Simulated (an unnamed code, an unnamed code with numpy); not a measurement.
# KYSe2 (invented, CuAu-ordered zincblende type): hot electrons and the phonons, part 2 of 3

Aim: follow the phonons of KYSe2 (invented, CuAu-ordered zincblende type) as the electron temperature rises. The cell was relaxed beforehand at this level; its volume lies 22.3 % under that of the starting entry.

unnamed code; DFT LDA, scalar-relativistic, plane waves, PAW.

So far. Step 3 (Ground state, smearing width 0.05 eV, width 0.05 eV): At this level the gap is 2.53 eV on the k-mesh of the self-consistent run, which can miss the band edges. The relaxed cell has a = 4.375, c = 7.556 Å (conventional setting).

## (5) Self-consistent run, smearing width 0.3 eV, width 0.3 eV

Against step 3, at the same geometry, the smearing width changes.

Contents of input.yaml:

```yaml
crystal:
  lattice:
    - [4.3746781336, 0.0, 0.0]
    - [0.0, 4.3746781336, 0.0]
    - [0.0, 0.0, 7.556434809]
  atoms:
    - { symbol: K, position: [0.0, 0.0, 0.0] }
    - { symbol: "Y", position: [0.5, 0.5, 0.5] }
    - { symbol: Se, position: [0.0, 0.5, 0.2939915369] }
    - { symbol: Se, position: [0.5, 0.0, 0.7060084631] }
kpoints:
  mp_grid: { grid: [8, 8, 4] }
hamiltonian:
  xc: lda
scf:
  occupations: { method: fermi_dirac, width: 0.3 }
  n_extra_bands: 10
output:
  forces: true
  stress: true
  eigenvalues: true
  populations: true
```

Run with:

```console
dft run input.yaml --threads 4 --pin off --max-ram 8192MiB --backend cpu --events-out ev --progress --plain --runs-dir out
```

Numbers of over 12 decimals in the logs are rounded to 6 here.

The program printed:

```text
[...]
Crystal: 4 atoms, lattice volume = 144.614 Å³
Basis set: ecut = 420 eV, 2897 PW (Γ)
Bands: 36, of which v1, the nominal top of the filled ones, is band 26 counted from 1 (25 counted from 0)
Symmetry: 8 space group operations
[...]
k-points: 45 of 256 (time reversal used)
[...]
k-point 2: bands = [... 22 lower, 2.4570, 2.4570, 3.5939, 3.5939, 6.6144, 7.0693, 7.6336, 7.8459, ... 6 higher]
  k-point 44: bands = [... 22 lower, 2.4547, 2.9358, 3.0359, 3.0359, 6.2507, 6.2507, 7.5432, 7.8478, ... 6 higher]
--- Löwdin populations: 4 sites ---
  site symbol       q [e]
     0      K      8.2882
     1      Y     10.2870
     2     Se     16.6545
     3     Se     16.6545
  spilling = 0.002224 (of n_electrons = 52.000000)
[key lines of the parts left out:]
SCF converged after 7 iterations
Free energy (F): -16014.167363 eV
Fermi energy:    5.017602 eV
P = ⅓ Tr σ = 0.0200 GPa (0.200 kbar)
```

Run time: 6.3 s. Hardware: 4 threads of Arm Neoverse V1, shared host; peak memory 0.52 GiB.

Against step 3 (now smearing width 0.3 eV and width 0.3 eV), the free energy moves by -2.0 meV an atom and the gap on the ground-state mesh stays at 2.53 eV.

## (6) Phonons, smearing width 0.3 eV, width 0.3 eV

The geometry of step 4 again, with the smearing width changed.

input.yaml: that of step 5 with these lines changed.

```diff
@@ -18,5 +18,4 @@
 output:
-  forces: true
-  stress: true
   eigenvalues: true
-  populations: true
+phonons:
+  method: dfpt
```

The program printed:

```text
[...]
Crystal: 4 atoms, lattice volume = 144.614 Å³
Basis set: ecut = 420 eV, 2897 PW (Γ), exchange–correlation on 60×60×108 points (8 copies of the dense FFT grid, shifted against one another)
Bands: 36, of which v1, the nominal top of the filled ones, is band 26 counted from 1 (25 counted from 0)
Symmetry: 8 space group operations
k-points: 75 of 256 (irreducible under 4 space group operations, time reversal used)
[...]
k-point 1: bands = [... 22 lower, 2.4473, 2.4473, 3.6122, 3.6122, 6.3981, 6.9982, 7.2920, 7.6314, ... 6 higher]
  k-point 2: bands = [... 22 lower, 2.4569, 2.4569, 3.5938, 3.5938, 6.6143, 7.0693, 7.6335, 7.8458, ... 6 higher]
  k-point 74: bands = [... 22 lower, 2.4547, 2.9358, 3.0358, 3.0358, 6.2506, 6.2506, 7.5432, 7.8478, ... 6 higher]
[...]
ASR residual: 4.741e-5 → 0.000e0 eV/Å²; symmetrization residual: 2.555e-6 eV/Å²
  ASR residual per site (eV/Å²): 2.59e-5 4.74e-5 1.87e-5 1.87e-5
[...]
[key lines of the parts left out:]
SCF converged after 10 iterations
Free energy (F): -16014.167365 eV
Fermi energy:    5.017533 eV
```

The job ended after 77 s (4 threads; peak memory 1.4 GiB).

Against step 4 (now smearing width 0.3 eV and width 0.3 eV), the free energy moves by -2.0 meV an atom and the gap on the ground-state mesh stays at 2.53 eV.

## (7) Ground state, smearing width 0.7 eV, width 0.7 eV

Against step 5, at the same geometry, the smearing width changes.

input.yaml: that of step 6 with these lines changed.

```diff
@@ -15,7 +15,8 @@
 scf:
-  occupations: { method: fermi_dirac, width: 0.3 }
+  occupations: { method: fermi_dirac, width: 0.7 }
   n_extra_bands: 10
 output:
+  forces: true
+  stress: true
   eigenvalues: true
-phonons:
-  method: dfpt
+  populations: true
```

The program printed:

```text
[...]
Crystal: 4 atoms, lattice volume = 144.614 Å³
Basis set: ecut = 420 eV, 2897 PW (Γ)
Bands: 36, of which v1, the nominal top of the filled ones, is band 26 counted from 1 (25 counted from 0)
Symmetry: 8 space group operations
[...]
k-points: 45 of 256 (time reversal used)
[...]
k-point 2: bands = [... 22 lower, 2.4033, 2.4033, 3.4558, 3.4558, 6.6760, 7.0849, 7.7472, 7.7930, ... 6 higher]
  k-point 44: bands = [... 22 lower, 2.3937, 2.7948, 2.9328, 2.9328, 6.3007, 6.3007, 7.6073, 7.9732, ... 6 higher]
--- Löwdin populations: 4 sites ---
  site symbol       q [e]
     0      K      8.3020
     1      Y     10.3805
     2     Se     16.5799
     3     Se     16.5799
  spilling = 0.003034 (of n_electrons = 52.000000)
[key lines of the parts left out:]
SCF converged after 7 iterations
Free energy (F): -16014.713551 eV
Fermi energy:    5.055489 eV
P = ⅓ Tr σ = 0.8561 GPa (8.561 kbar)
```

Wall time 6.4 s (4 threads); peak memory 0.52 GiB.

Against step 5 (now smearing width 0.7 eV and width 0.7 eV), the free energy moves by -136.5 meV an atom, the gap on the ground-state mesh goes from 2.53 to 2.64 eV and the pressure goes from 0.02 to 0.86 GPa. Forces of up to 0.18 eV/Å remain, so this geometry is not at rest at this level.

## (8) The series

This step: DFT LDA, scalar-relativistic, plane waves, PAW (unnamed code with numpy post-processing).

At the cell of the ground state; adiabatic phonons, no LO-TO term. Series, by row:

```csv
Fermi-Dirac width x as an electron temperature (eV),electron temperature (K),pressure change (GPa),gap between the band sets (eV),Fermi level - valence top (eV),largest force component (eV/Å),highest Γ mode (cm⁻¹),lowest optical Γ mode (cm⁻¹),lowest mode off Γ (cm⁻¹)
0.05,580,0,2.528,1.306,6.00e-4,231.5,35.2,-
0.3,3481,0.02,2.533,1.387,0.0059,229.9,34.6,-
0.7,8123,0.856,2.641,1.563,0.1846,-,-,-
```

## (9) Dispersion with thermal carriers, carrier screening no

The reference: the carriers enter the force constants, but the long-range dipole term is left unscreened.

This step: DFT LDA, scalar-relativistic, plane waves, PAW (unnamed code).

input.yaml, the sections that differ from step 7:

```yaml
kpoints:
  mp_grid: { grid: [8, 8, 6] }
scf:
  occupations: { method: fermi_dirac, width: 0.2 }
  n_extra_bands: 10
output:
  eigenvalues: true
phonons:
  method: dfpt
  qmesh: [2, 2, 2]
  temperatures: { t_max: 1000, t_step: 50 }
  qpath:
    path:
      - [[0.0, 0.0, 0.0], [0.0, 0.5, 0.0], [0.5, 0.5, 0.0], [0.0, 0.0, 0.0], [0.0, 0.0, 0.5], [0.0, 0.5, 0.5], [0.5, 0.5, 0.5], [0.0, 0.0, 0.5]]
      - [[0.0, 0.5, 0.0], [0.0, 0.5, 0.5]]
      - [[0.5, 0.5, 0.0], [0.5, 0.5, 0.5]]
    npoints: 10
# crystal, hamiltonian: as in step 7
```

The program printed:

```text
Warning: phonons: the dynamical matrix that this run interpolates holds no multipole term above the dipole-dipole one, and a site of this crystal is no centre of inversion, so its interpolated transverse optical and acoustic branches and sound speeds can stay off near Gamma, and the density of states and the thermodynamics with them. What a run solves at a wave vector of phonons.qpoints, Gamma apart, where the deck admits one, is free of this, and under fd what a larger phonons.supercell samples
[...]
Crystal: 4 atoms, lattice volume = 144.614 Å³
Basis set: ecut = 420 eV, 2897 PW (Γ), exchange–correlation on 60×60×108 points (8 copies of the dense FFT grid, shifted against one another)
Bands: 36, of which v1, the nominal top of the filled ones, is band 26 counted from 1 (25 counted from 0)
Symmetry: 8 space group operations
k-points: 60 of 384 (time reversal used)
[...]
SCF iter   1: F=—  HF=-16014.164166 eV  |F-HF|=—  |Δ(HF+E_count)|=         —  Δρ=4.51e-3  dr2=1.84e-2  ethr=1.77e-3  ⟨swp⟩=7.2  Hψ=9845  notcnv=0
[...]
SCF iter  10: F=-16014.159870 eV  HF=-16014.159870 eV  |F-HF|=1.46e-11  |Δ(HF+E_count)|=  3.64e-11  Δρ=2.97e-8  dr2=1.71e-12  ethr=1.00e-12  ⟨swp⟩=5.3  Hψ=7760  notcnv=0
SCF 1 converged in 10 iterations: F = -16014.159870 eV  dr2 = 1.71e-12
[...]
SCF iter   1: F=—  HF=-16014.159869 eV  |F-HF|=—  |Δ(HF+E_count)|=         —  Δρ=1.84e-7  dr2=4.69e-11  ethr=3.16e-8  ⟨swp⟩=3.2  Hψ=15098  notcnv=0
eigensolver tolerance schedule: the retry pair's looser diagonalisation over-reported the residual by 350299.27 of it (diagonalisation noise at an unbounded share of the residual, at the tolerance the schedule requests for it); recorded, not acted on — ethr = c·dr2/N_el stays at c = 1.0e-1
[...]
SCF iter   2: F=—  HF=-16014.159870 eV  |F-HF|=—  |Δ(HF+E_count)|=   1.25e-6  Δρ=1.18e-7  dr2=3.30e-11  ethr=1.00e-12  ⟨swp⟩=3.1  Hψ=4441  notcnv=0
SCF iter   3: F=-16014.159870 eV  HF=-16014.159870 eV  |F-HF|=3.64e-12  |Δ(HF+E_count)|=  7.28e-12  Δρ=7.02e-8  dr2=9.38e-12  ethr=1.00e-12  ⟨swp⟩=3.0  Hψ=6101  notcnv=0
SCF 2 converged in 3 iterations: F = -16014.159870 eV  dr2 = 9.38e-12
k-points: 130 of 384 (irreducible under 2 space group operations, time reversal used)
[...]
SCF iter   6: F=-16014.159502 eV  HF=-16014.159502 eV  |F-HF|=0.00e0  |Δ(HF+E_count)|=  5.46e-11  Δρ=6.73e-8  dr2=1.14e-11  ethr=1.00e-12  ⟨swp⟩=8.9  Hψ=20240  notcnv=0
SCF 3 converged in 6 iterations: F = -16014.159502 eV  dr2 = 1.14e-11
[...]
── the response to a field inside a basis, on 8×8×6 k-points: an SCF that follows is theirs, and a resumed run solves both again ──
Bands: 27, of which v1, the nominal top of the filled ones, is band 26 counted from 1 (25 counted from 0)
k-points: 30 of 384 (time reversal used)
[...]
Eigensolver: Dense (30 Hₖ)
SCF iter   1: F=—  HF=-16014.149029 eV  |F-HF|=—  |Δ(HF+E_count)|=         —  Δρ=7.23e-5  dr2=1.95e-6  ethr=1.00e-1
[...]
SCF iter   4: F=-16014.149028 eV  HF=-16014.149028 eV  |F-HF|=2.35e-10  |Δ(HF+E_count)|=   6.58e-9  Δρ=2.11e-6  dr2=7.05e-9  ethr=2.38e-10
SCF 1 converged in 4 iterations: F = -16014.149028 eV  dr2 = 7.05e-9
[...]
NSCF: frozen V_eff on 60 k-points
WARN: eigensolver did not converge (k=1): 1 band(s) unlocked after 20 sweeps at ethr=1.10e-12 eV (storage-precision floor; scheduled 1.00e-12 eV) (lowest unlocked band 35, counted from 0; max residual 6.94e-6 eV among the unlocked bands, 6.94e-6 eV over every band; other slots of this pass that fall short are told together in one closing line; warning suppressed until the next SCF loop or pass starts)
[...]
DFPT response loops at q = (0, 0, 0) (fractional): preconditioner auto → none (partly filled bands, converged f_vac=0.183); β = 0.50; Broyden in place of MSR1
[...]
SCF converged after 10 iterations
Free energy (F): -16014.159870 eV
[...]
Internal energy: -16014.156668 eV  (E = F + TS)
E sigma→0 (E₀):  -16014.158269 eV
Entropy (-TS):   -0.003202 eV (-0.801 meV/atom)
Fermi energy:    4.995870 eV
[...]
--- Band table (eV; the first three rows and the last of 60) ---
  k-point 0: bands = [... 22 lower, 2.4393, 2.4393, 3.6360, 3.6360, 6.1646, 6.9928, 7.0502, 7.6250, ... 6 higher]
  k-point 1: bands = [... 22 lower, 2.4439, 2.4439, 3.6269, 3.6269, 6.2832, 6.9648, 7.1887, 7.6260, ... 6 higher]
  k-point 2: bands = [... 22 lower, 2.4534, 2.4534, 3.6086, 3.6086, 6.5068, 7.0406, 7.4311, 7.6281, ... 6 higher]
  k-point 59: bands = [... 22 lower, 2.4562, 2.9416, 3.0392, 3.0392, 6.2486, 6.2486, 7.5405, 7.8424, ... 6 higher]
--- Phonons (Γ-DFPT): 7 representative perturbations + reference (Σ response iterations 21) ---
  ASR residual: 4.053e-5 → 0.000e0 eV/Å²; symmetrization residual: 3.659e-6 eV/Å²
  ASR residual per site (eV/Å²): 4.05e-5 2.54e-5 2.16e-5 2.16e-5
[...]
Unit cell's response to a homogeneous field: 3 representative field directions (Σ response iterations 15)
  ε∞ (high-frequency dielectric tensor):
        4.226321     0.000000     0.000000
        0.000000     4.226321     0.000000
        0.000000     0.000000     3.506161
  ε⁰ (static dielectric tensor): not given — the deck does not say what the cell's rigid motions are, and on a molecule in a box or a wire the rigid rotations would enter the sum over the modes at Γ. For a crystal or a slab, whose only rigid motions are the translations, set phonons.rigid_motions: translations.
  Born effective charges Z* (e; rows j = field, columns β = displacement):
    site 0:
         0.90786    0.00000    0.00000
         0.00000    0.90786    0.00000
         0.00000   -0.00000    1.58173
    site 1:
         3.07707    0.00000    0.00000
         0.00000    3.07707   -0.00000
         0.00000   -0.00000    1.43290
    site 2:
        -2.94974   -0.00000   -0.00000
        -0.00000   -1.03519    0.00000
        -0.00000   -0.00000   -1.50731
    site 3:
        -1.03519   -0.00000   -0.00000
        -0.00000   -2.94974   -0.00000
        -0.00000    0.00000   -1.50731
  Z* charge neutrality: 1.388e-3 e pre-enforcement
  solved inside a basis spanned on the 8×8×6 k-mesh, on 8×8×6 k-points, its susceptibility summed on 12×12×6: ε∞ is read to err by 1.0e-2, Z* by 1.7e-2 e; Z* is corrected for what the basis lacks
  optical modes at Γ without the LO–TO term, one row a degenerate level:
      ω (cm⁻¹)  modes    IR ((D/Å)²/amu)
         35.21      2             0.0063
        118.79      2             1.4590
        157.75      1             1.7595
        160.63      1             0.0000
        214.53      2            10.1314
        231.37      1             1.5771
  optical modes at Γ + LO–TO along q̂ = [1.0000, 0.0000, 0.0000]:
      ω (cm⁻¹)  modes    IR ((D/Å)²/amu)
         35.21      1             0.0031
         35.31      1             0.0012
        118.79      1             0.7295
        125.38      1             0.2857
        157.75      1             1.7595
        160.63      1             0.0000
        214.53      1             5.0657
        231.37      1             1.5771
        254.25      1             5.5114
  optical modes at Γ + LO–TO along q̂ = [0.0000, 1.0000, 0.0000]:
      ω (cm⁻¹)  modes    IR ((D/Å)²/amu)
         35.21      1             0.0031
         35.31      1             0.0012
        118.79      1             0.7295
        125.38      1             0.2857
        157.75      1             1.7595
        160.63      1             0.0000
        214.53      1             5.0657
        231.37      1             1.5771
        254.25      1             5.5114
  optical modes at Γ + LO–TO along q̂ = [0.0000, 0.0000, 1.0000]:
      ω (cm⁻¹)  modes    IR ((D/Å)²/amu)
         35.21      2             0.0063
        118.79      2             1.4590
        160.63      1             0.0000
        175.00      1             1.0016
        214.53      2            10.1314
        248.65      1             2.3350
--- Phonons (arbitrary-q DFPT): 6 irreducible q on the 2×2×2 mesh ---
  q = [0.0000, 0.0000, 0.0000] (star 1, of the zone-centre solve; hermiticity 6.28e-7, symmetrization 1.13e-11): -0.00 0.00 0.00 35.21 35.21 118.79 118.79 157.75 160.63 214.53 214.53 231.37
  q = [0.0000, 0.0000, -0.5000] (star 1, 7 solved perturbations in 620 linear systems a pass and spin channel, the states on 100 of 384 k-point pairs; hermiticity 7.94e-7, symmetrization 2.50e-12): -11.79 -11.79 36.79 36.79 63.76 118.23 118.86 118.86 198.20 214.52 214.52 245.80
  q = [0.0000, -0.5000, 0.0000] (star 2, 12 solved perturbations on 100 of 384 k-point pairs; hermiticity 8.58e-7, symmetrization 1.09e-13): -8.96 20.64 62.51 70.03 77.15 117.97 120.07 155.92 178.23 215.76 219.89 229.50
[...]
sum rule: each row above includes the acoustic sum rule's correction from the zone centre's row sums; it moved no ω² by more than (0.53 cm⁻¹)²
  mesh force constants: q→R imaginary residual 1.71e-17; ASR residual 4.053e-5 → 0.000e0 eV/Å²; symmetrization residual 7.994e-15 eV/Å²
  interpolated dispersion: 94 rows × 12 modes
  density of states and harmonic sums: on the 14×14×8 q-mesh, interpolated from the force constants of a 2×2×2 supercell (with the dipole–dipole term)
  largest difference from the sums on the solved wave vectors: F 2.36e-1 eV, S 3.13e-4 and C_V 7.68e-5 eV/K
  zero-point energy: 0.092133 eV/cell   skipped modes (ω ≤ 0): 61, of them read as no rigid motion or as one in doubt: 58 (2.309e-1 modes/cell left out, lowest -22.51 cm⁻¹)   left out of the sums: 1.94e-2 of the cell's modes: C_V's classical limit lies that fraction below 3 k_B per atom; for a crystal, a wire or a layer, F and S can be off by more, and a phonons.interpolated_qmesh denser along its periods is the remedy for the sampling
```

Run time: 12 min. Hardware: 4 threads; peak memory 2.8 GiB.

This step gave:

- free energy: -16014.1599 eV
- energy at zero smearing: -16014.1583 eV
- smearing term TS: 0.003202 eV
- energy per atom: -4003.5396 eV
- ε static absent: rigid_motions_undeclared
- lowest on path: -22.83 cm⁻¹
- zero point energy: 0.09213 eV/cell
- unstable on mesh: yes
- share imaginary: 0.0183
- highest frequency: 253.5 cm⁻¹
- mean frequency: 126.2 cm⁻¹
- phonon gap: 197.5, 209.9 cm⁻¹, widest gap in the spectrum
- gap on the ground-state mesh: 2.529 eV
- direct gap on the ground-state mesh: 2.529 eV

ε∞:

```
4.23 0.00 0.00
0.00 4.23 0.00
0.00 0.00 3.51
```

Born charge (rows field, columns displacement) (e), principal values of the symmetric part by kind of site:

```csv
atom,atoms with these values,low,middle,high,mean
K1,1,0.91,0.91,1.58,1.13
Y2,1,1.43,3.08,3.08,2.53
Se3,2,-2.95,-1.51,-1.04,-1.83
```

In full for K1:

```
0.91 0.00 0.00
0.00 0.91 0.00
0.00 0.00 1.58
```

LO-TO term included. The phonon branches at the labelled points (cm⁻¹):

```csv
point,branch 1,branch 2,branch 3,branch 4,branch 9,branch 10,branch 11,branch 12
Γ,0,0,0,35,161,214,231,254
halfway,-7,28,29,53,165,215,224,246
X,-9,21,62,70,178,216,220,230
halfway,40,49,60,66,177,216,217,223
M,39,59,59,64,190,210,214,214
halfway,-17,37,63,70,165,213,221,240
Γ,0,0,0,35,161,214,231,254
halfway,-8,-8,36,36,190,214,214,247
Z,-12,-12,37,37,198,214,214,246
halfway,-13,27,30,57,180,215,228,235
R,-10,19,36,46,176,216,220,228
halfway,43,44,52,72,176,216,218,222
A,55,66,68,68,189,210,213,213
halfway,19,43,64,68,174,216,222,233
Z,-12,-12,37,37,198,214,214,246
jump to X,-9,21,62,70,178,216,220,230
halfway,-10,20,49,54,177,216,220,229
R,-10,19,36,46,176,216,220,228
jump to M,39,59,59,64,190,210,214,214
halfway,47,63,63,65,190,210,214,214
A,55,66,68,68,189,210,213,213
```

Tetrahedra on 14 14 8, mean over bins of 5 cm⁻¹. Table of phonon density of states by wavenumber; read off at these points:

wavenumber (cm⁻¹), phonon density of states (1/cm⁻¹/cell) and a bar:
```
      -22      0.000 
      -18      0.003 
       -8      0.015 ##
       -2      0.014 ##
        8      0.015 ##
       12      0.018 ###
       22      0.051 #######
       28      0.052 #######
       38      0.078 ###########
       42      0.087 #############
       52      0.055 ########
       58      0.065 #########
       62      0.082 ############
       68      0.066 ##########
       72      0.049 #######
       82      0.049 #######
       88      0.057 ########
       98      0.008 #
      102      0.000 
      112      0.014 ##
      118      0.093 #############
      122      0.149 ######################
      128      0.128 ###################
      132      0.025 ####
      142      0.018 ###
      148      0.032 #####
      152      0.123 ##################
      158      0.005 #
      162      0.005 #
      172      0.065 #########
      178      0.080 ############
      188      0.009 #
      192      0.002 
      202      0.000 
      208      0.002 
      218      0.207 ##############################
      222      0.088 #############
      232      0.047 #######
      238      0.036 #####
      248      0.014 ##
      252      0.002
```

Harmonic. Thermo, by row:

```csv
T (K),F_vib (meV/atom),S (J/mol-atom/K),C_V (J/mol-atom/K)
0,23.03,0,0
50,21.14,8.919,11.03
100,13.8,19.07,18.13
150,1.75,27.07,21.11
200,-13.96,33.34,22.44
250,-32.6,38.43,23.12
300,-53.65,42.69,23.51
350,-76.74,46.33,23.76
400,-101.6,49.52,23.92
450,-128,52.34,24.03
500,-155.8,54.88,24.11
550,-184.8,57.18,24.17
600,-215,59.28,24.21
650,-246.2,61.22,24.25
700,-278.4,63.02,24.28
750,-311.5,64.69,24.3
800,-345.5,66.26,24.32
850,-380.2,67.74,24.34
900,-415.7,69.13,24.35
950,-451.8,70.45,24.36
1000,-488.7,71.7,24.37
```

The C_V, S by temperature; values in J/mol-atom/K:

```csv
temperature (K),C_V,S
0,0,0
50,11.0,8.92
100,18.1,19.1
150,21.1,27.1
200,22.4,33.3
250,23.1,38.4
300,23.5,42.7
350,23.8,46.3
400,23.9,49.5
450,24.0,52.3
500,24.1,54.9
550,24.2,57.2
600,24.2,59.3
650,24.3,61.2
700,24.3,63.0
750,24.3,64.7
800,24.3,66.3
850,24.3,67.7
900,24.4,69.1
950,24.4,70.4
1000,24.4,71.7
```

No LO-TO term; unit eigenvectors of the mass-weighted matrix. Modes at Γ, with each element's share of the kinetic energy:

```csv
mode,frequency (cm⁻¹),symmetry,K %,Y %,Se %
1,0.0,-,14,31,55
2,0.0,-,14,31,55
3,0.0,-,14,31,55
4,35.2,E,22,19,59
5,35.2,E,22,19,59
6,118.8,E,65,0,35
7,118.8,E,65,0,35
8,157.8,B2,86,4,9
9,160.6,A1,0,0,100
10,214.5,E,0,50,50
11,214.5,E,0,50,50
12,231.4,B2,0,64,35
```

Displacements in mode 4 (35.2 cm⁻¹), the largest set to 1:
```
K1   1.00  0.89  0.00
Y2  -0.62 -0.55  0.00
Se3 -0.72  0.82  0.00
Se4  0.92 -0.64  0.00
```

Displacements in mode 9 (160.6 cm⁻¹), the largest set to 1:
```
K1   0.00  0.00  0.00
Y2   0.00  0.00  0.00
Se3  0.00  0.00  1.00
Se4  0.00  0.00 -1.00
```

(Part 2 of 3 ends here.)

[Launcher and loader lines and one remark on files are left out of these logs.]

[Logs are printed without paths, hosts, clocks, repeated set-up lines and the standing remarks that a program may print on its own settings, such as how far it seeks lower states.]

[Hosts, paths, dates, database ids (printed as entryN), source tags and the programs' standing remarks are cut or masked in the printed files.]
